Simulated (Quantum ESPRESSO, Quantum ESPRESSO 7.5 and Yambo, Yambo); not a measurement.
## BiTeI (2H monolayer (Janus)): G0W0 with Yambo, start to end

Wanted: ground state, empty states, screening and self-energy for BiTeI (2H monolayer (Janus)).

Calculated with Quantum ESPRESSO 7.5 and Yambo 5.3.0; PBE and many-body steps on it, plane waves.

Most raw output is cut from this account.

## Step 1: Set-up

The cell holds 3 atoms: 1 Bi, 1 Te and 1 I. Its edges and angles: a = 4.303 Å, b = 4.303 Å, c = 17.000 Å, α = 90.0°, β = 90.0°, γ = 120.0°. Vacuum lies along c.

The structure was relaxed with PBE. The runs that relaxed it are not among those shown. Spin-orbit coupling is left out unless a step names it.

## Step 2: Ground state

This step: Quantum ESPRESSO 7.5; DFT, PBE, plane waves, norm-conserving pseudopotentials.

The ground-state density comes first.

Contents of pw.in:

```
&control
  calculation = 'scf'
  prefix = 'x'
  outdir = 'o'
  pseudo_dir = 'pseudo'
/
&system
  ibrav = 0
  nat = 3
  ntyp = 3
  ecutwfc = 88.0
  nbnd = 41
  force_symmorphic = .true.
/
&electrons
  conv_thr = 1e-10
  electron_maxstep = 80
  mixing_beta = 0.5
/
ATOMIC_SPECIES
  Bi 208.98 Bi.upf
  Te 127.6 Te.upf
  I 126.9 I.upf
CELL_PARAMETERS angstrom
  4.3025904603 -0.0000000001 0.0000000000
  -2.1512952301 3.7261526408 0.0000000000
  0.0000000000 0.0000000000 17.0000000000
ATOMIC_POSITIONS crystal
  Bi 0.3333333333 0.6666666667 0.5081145677
  Te 0.6666666667 0.3333333333 0.6154145956
  I 0.6666666667 0.3333333333 0.3764708367
K_POINTS automatic
  9 9 1 0 0 0
```

The run is started by

```bash
$ OMP_NUM_THREADS=1 mpirun -n 4 pw.x -nk 4 -in pw.in > pw.out
```

Wall time 79 s (4 MPI ranks of Arm Neoverse V1, shared host); peak memory 1.2 GiB; 5.3 min of CPU time.

This step gave:

| Property | Result |
| --- | --- |
| total energy | -22463.7282 eV |
| gap | 1.666 eV |
| k of the valence top | 0, 0, 0 |
| k of the conduction bottom | 0.3333, 0.3333, 0 |
| least direct gap | 2.073 eV |

The gap is indirect, with the least direct gap 0.41 eV higher.

## Step 3: Bands along the symmetry lines

The cheap functional maps the bands first; the places of the edges decide which points the dearer methods must see.

Contents of pw.in:

```
&control
  calculation = 'bands'
  prefix = 'x'
  outdir = 'o'
  pseudo_dir = 'pseudo'
/
&system
  ibrav = 0
  nat = 3
  ntyp = 3
  ecutwfc = 88.0
  nbnd = 42
  force_symmorphic = .true.
/
&electrons
  conv_thr = 1e-9
  electron_maxstep = 80
  diago_full_acc = .true.
  diago_thr_init = 5e-6
/
ATOMIC_SPECIES
  Bi 208.98 Bi.upf
  Te 127.6 Te.upf
  I 126.9 I.upf
CELL_PARAMETERS angstrom
  4.3025904603 -0.0000000001 0.0000000000
  -2.1512952301 3.7261526408 0.0000000000
  0.0000000000 0.0000000000 17.0000000000
ATOMIC_POSITIONS crystal
  Bi 0.3333333333 0.6666666667 0.5081145677
  Te 0.6666666667 0.3333333333 0.6154145956
  I 0.6666666667 0.3333333333 0.3764708367
K_POINTS crystal
  25
  0.00000000 0.00000000 0.00000000 1
  0.06250000 0.00000000 0.00000000 1
  0.12500000 0.00000000 0.00000000 1
  0.18750000 0.00000000 0.00000000 1
  0.25000000 0.00000000 0.00000000 1
  0.31250000 0.00000000 0.00000000 1
  0.37500000 0.00000000 0.00000000 1
  0.43750000 0.00000000 0.00000000 1
  0.50000000 0.00000000 0.00000000 1
  0.47916667 0.04166667 0.00000000 1
  0.45833333 0.08333333 0.00000000 1
  0.43750000 0.12500000 0.00000000 1
  0.41666666 0.16666666 0.00000000 1
  0.39583333 0.20833333 0.00000000 1
  0.37500000 0.25000000 0.00000000 1
  0.35416666 0.29166666 0.00000000 1
  0.33333333 0.33333333 0.00000000 1
  0.29166666 0.29166666 0.00000000 1
  0.25000000 0.25000000 0.00000000 1
  0.20833333 0.20833333 0.00000000 1
  0.16666666 0.16666666 0.00000000 1
  0.12500000 0.12500000 0.00000000 1
  0.08333333 0.08333333 0.00000000 1
  0.04166667 0.04166667 0.00000000 1
  0.00000000 0.00000000 0.00000000 1
```

The job ended after 32 s (4 MPI ranks; peak memory 0.95 GiB).

Numbers from this step:

| Item | Value |
| --- | --- |
| gap | 1.666 eV |
| k of the valence top | 0, 0, 0 |
| k of the conduction bottom | 0.3333, 0.3333, 0 |
| least direct gap | 2.053 eV |

The gap is 1.666 eV, as in the run before at this level.

The electronic bands at the labelled points (eV, zero at the top of the highest filled band):

```tsv
point	band 33	band 34	band 35	band 36	band 37	band 38	band 39	band 40
Γ	-0.76	-0.65	0.00	0.00	2.17	2.19	2.19	5.09
halfway	-1.44	-0.90	-0.41	-0.30	1.92	2.75	3.11	5.52
M	-1.93	-1.19	-0.55	-0.54	1.80	2.63	2.92	6.01
halfway	-2.56	-1.15	-0.79	-0.46	1.99	2.84	3.25	6.27
K	-2.76	-1.63	-0.69	-0.41	1.67	3.45	3.57	7.04
halfway	-2.09	-0.85	-0.57	-0.20	2.30	2.42	3.27	5.78
Γ	-0.76	-0.65	0.00	0.00	2.17	2.19	2.19	5.09
```

## Step 4: Empty states on the mesh, 6×6×1 mesh, 113 bands

The sums over transitions need many empty states on a uniform mesh; this step solves for them.

Contents of pw.in:

```
&control
  calculation = 'nscf'
  prefix = 'x'
  outdir = 'o'
  pseudo_dir = 'pseudo'
/
&system
  ibrav = 0
  nat = 3
  ntyp = 3
  ecutwfc = 88.0
  nbnd = 113
  force_symmorphic = .true.
/
&electrons
  conv_thr = 1e-9
  electron_maxstep = 80
  diago_full_acc = .true.
  diago_thr_init = 5e-6
/
ATOMIC_SPECIES
  Bi 208.98 Bi.upf
  Te 127.6 Te.upf
  I 126.9 I.upf
CELL_PARAMETERS angstrom
  4.3025904603 -0.0000000001 0.0000000000
  -2.1512952301 3.7261526408 0.0000000000
  0.0000000000 0.0000000000 17.0000000000
ATOMIC_POSITIONS crystal
  Bi 0.3333333333 0.6666666667 0.5081145677
  Te 0.6666666667 0.3333333333 0.6154145956
  I 0.6666666667 0.3333333333 0.3764708367
K_POINTS automatic
  6 6 1 0 0 0
```

It took 75 s on 4 MPI ranks; peak memory 1.5 GiB.

Numbers from this step:

| Item | Value |
| --- | --- |
| gap | 1.666 eV |
| k of the valence top | 0, 0, 0 |
| k of the conduction bottom | 0.3333, 0.3333, 0 |
| least direct gap | 2.073 eV |
| k points computed | 7 |
| lowest point of the top converged band, above the valence top | 25.04 eV |

On this mesh the gap is 1.666 eV.

## Step 5: Conversion and set-up

This step: Yambo 5.3.0; conversion and set-up on PBE, plane waves, norm-conserving pseudopotentials.

The states are converted to the many-body program's format and the q mesh is built.

The run is started by

```bash
$ (cd o/x.save; p2y > p2y.log; mv SAVE ../..); yambo > setup.log
```

## Step 6: Screening and self-energy, 6×6×1 mesh, 113 bands, screening to 74.8 eV

G0W0 replaces the xc potential by the self-energy, built once from these orbitals. Only a window of levels is corrected, while the sums run over the empty bands that the input names.

This step: G0W0 on PBE, plane waves, norm-conserving pseudopotentials.

Contents of gw1.in:

```
HF_and_locXC
gw0
dyson
ppa
em1d
rim_cut
rim_w
RandQpts= 3000000
RandGvec= 100 RL
CUTGeo= "slab z"
RandGvecW= 9 RL
EXXRLvcs= 88 Ry
VXCRLvcs= 352 Ry
Chimod= "HARTREE"
% BndsRnXp
 1 | 113 |
%
NGsBlkXp= 5.5 Ry
% LongDrXp
 1 | 1 | 0 |
%
% GbndRnge
 1 | 113 |
%
DysSolver= "n"
ExtendOut
PPAPntXp= 27.21138 eV
% QPkrange
 1 | 7 | 28 | 41 |
%
```

The run is started by

```bash
$ OMP_NUM_THREADS=1 mpirun -n 4 yambo -F gw1.in -J gw1 -C gw1 > gw1.log
```

This step gave:

```
G0W0 gap on the mesh                         : 2.540 eV
starting gap on the mesh                     : 1.666 eV
k of the valence top                         : 0, 0, 0
k of the conduction bottom                   : 0.3333, 0.3333, 0
least direct G0W0 gap on the computed points : 2.994 eV
Z at the valence top                         : 0.7543
Z at the conduction bottom                   : 0.7691
```

The gap on the mesh goes from 1.67 eV to 2.54 eV, a correction of +0.87 eV.

Limits: finite bands, cutoff and mesh; no spin-orbit coupling. v1 is the top filled band, c1 the lowest empty one. Levels before and after the correction, in eV, zero at the valence-band top of each column:

```tsv
	conduction bottom	valence top
Kohn-Sham	1.67	0.00
G0W0	2.54	0.00
```

```tsv
	level	energy (eV)
Kohn-Sham	Γ v3	-0.654
Kohn-Sham	Γ v2-v1	0.000
Kohn-Sham	Γ c1	2.167
Kohn-Sham	Γ c2-c3	2.188
Kohn-Sham	(0.333 0.333 0) v3	-1.633
Kohn-Sham	(0.333 0.333 0) v2	-0.685
Kohn-Sham	(0.333 0.333 0) v1	-0.408
Kohn-Sham	(0.333 0.333 0) c1	1.666
Kohn-Sham	(0.333 0.333 0) c2	3.448
Kohn-Sham	(0.333 0.333 0) c3	3.572
G0W0	Γ v3	-0.726
G0W0	Γ v2-v1	0.000
G0W0	Γ c1	3.181
G0W0	Γ c2-c3	3.218
G0W0	(0.333 0.333 0) v3	-1.936
G0W0	(0.333 0.333 0) v2	-0.786
G0W0	(0.333 0.333 0) v1	-0.535
G0W0	(0.333 0.333 0) c1	2.540
G0W0	(0.333 0.333 0) c2	4.610
G0W0	(0.333 0.333 0) c3	4.773
```

## Step 7: Where the time went

Times are wall times on the hardware named with each run, good to a factor of about two.

```tsv
step	time	memory (GiB)
ground state	79 s	1.2
bands along the symmetry lines	32 s	0.95
empty states on the mesh	75 s	1.5
```

## Step 8: Summary of results

| Item | Value |
| --- | --- |
| PBE gap | 1.67 eV, indirect |
| G0W0 gap on the mesh | 2.54 eV |
| GW settings | 6×6×1 mesh, 113 bands, screening to 74.8 eV, Godby-Needs plasmon pole |
| known limits | not at the basis limit; no spin-orbit coupling |

What this shows: G0W0 moves the gap on the mesh from 1.67 eV to 2.54 eV (+0.87 eV), with Z of 0.75 and 0.77 at the edges. The dearest step here is «screening and self-energy». Bands and cutoff are finite, so the gap is not at the basis limit. The miss can reach some tenths of an eV and take either sign; the mesh is an error of its own. Where an edge is built on 6p states of lead, bismuth or thallium, scalar-relativistic gaps usually stand too wide, by a few tenths to over one eV. The many-body steps are scalar-relativistic: spin-orbit coupling is not in them.

[Paths, hosts, dates, memory and timing lines, banners, echoed tables and standing remarks are left out of the program output.]

[Logs are printed without paths, hosts, clocks, repeated set-up lines and the standing remarks that a program may print on its own settings, such as how far it seeks lower states.]

[Runs of the session that timed out or met a known fault of the program may be left out.]

[Hosts, paths, dates, database ids (printed as entryN), source tags and the programs' standing remarks are cut or masked in the printed files.]
